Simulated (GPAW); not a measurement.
## 1T-VS2 monolayer: dipole along the normal against field, fitted and tested on a withheld row

System: 1T-VS2 monolayer, 2 S and 1 V in the cell. Cell as run: a = 3.191, b = 3.191, c = 20.945 Å, angles 90.0, 90.0, 120.0°, 3 atoms. From the study “1T-VS2 monolayer in an electric field”.

Method: GPAW, PAW setups; layer in a repeated cell with vacuum, relaxation of atoms and in-plane cell; induced dipole against applied field (GPAW 26.7.0). Settings shared by all rows: cutoff 400 eV. One magnetic start was tried; another order may lie lower. The layer's cell and atoms come from the relaxation; spin-orbit coupling and temperature are left out.

Results; the value marked ? is withheld:

| field (V/Å) | dipole along the normal (e·Å) |
| --- | --- |
| -0.2 | -0.0484 |
| -0.1 | -0.0242 |
| -0.05 | ? |
| 0 | -0.0001 |
| 0.05 | 0.0121 |
| 0.1 | 0.0242 |
| 0.2 | 0.0484 |
| 0.3 | 0.0727 |

**Question.** Choose a law, fit it, and give the withheld dipole along the normal (field = -0.05 V/Å).

**Law.** In a weak field the induced dipole is proportional to the field, so the points should lie on a straight line whose intercept is the permanent dipole. In symbols, p = c0 + c1 F, with dipole along the normal in e·Å.

**Fit.** Least squares on 7 rows: the means are 0.05 for F and 0.0121 for the value; the sums about the means are Sxx = 0.175 and Sxy = 0.04238. So c1 = Sxy/Sxx = 0.242171 and c0 = 0.0121 − c1 × 0.05 = -8.5714e-6.

| field (V/Å) | computed | fit | computed − fit |
| --- | --- | --- | --- |
| -0.2 | -0.0484 | -0.04844 | 0.00004 |
| -0.1 | -0.0242 | -0.02423 | 0.00003 |
| 0 | -0.0001 | -0.00001 | -0.00009 |
| 0.05 | 0.0121 | 0.01210 | 0.00000 |
| 0.1 | 0.0242 | 0.02421 | -0.00001 |
| 0.2 | 0.0484 | 0.04843 | -0.00003 |
| 0.3 | 0.0727 | 0.07264 | 0.00006 |

The slope, 0.242 e Å²/V, is the response of the cell; times 14.40 eV Å it is a polarisability volume α of 3.49 Å³. Over the cell's area of 8.819 Å², 4πα/A = 4.97 Å, which in a slab model is d (1 − 1/ε).

**Prediction.** At field = -0.05 V/Å the law predicts -0.01212 e·Å. The computed value is -0.0121 e·Å, within one unit of its last digit of the prediction. The row lies between fitted rows, so this is an interpolation. The miss is of the size of the rounding of the printed values.

Measured cost of this study's runs, whether or not they are used above (GPAW, whole script, PBE, spin-polarised, VS2, 3 atoms, k-mesh 12×12, cutoff 400 eV): 8 runs, 61 s to 3.2 min each, on 1 thread of Intel Xeon Platinum 8488C (Sapphire Rapids), shared host.

[Hosts, paths, dates, database ids (printed as entryN), source tags and the programs' standing remarks are cut or masked in the printed files.]
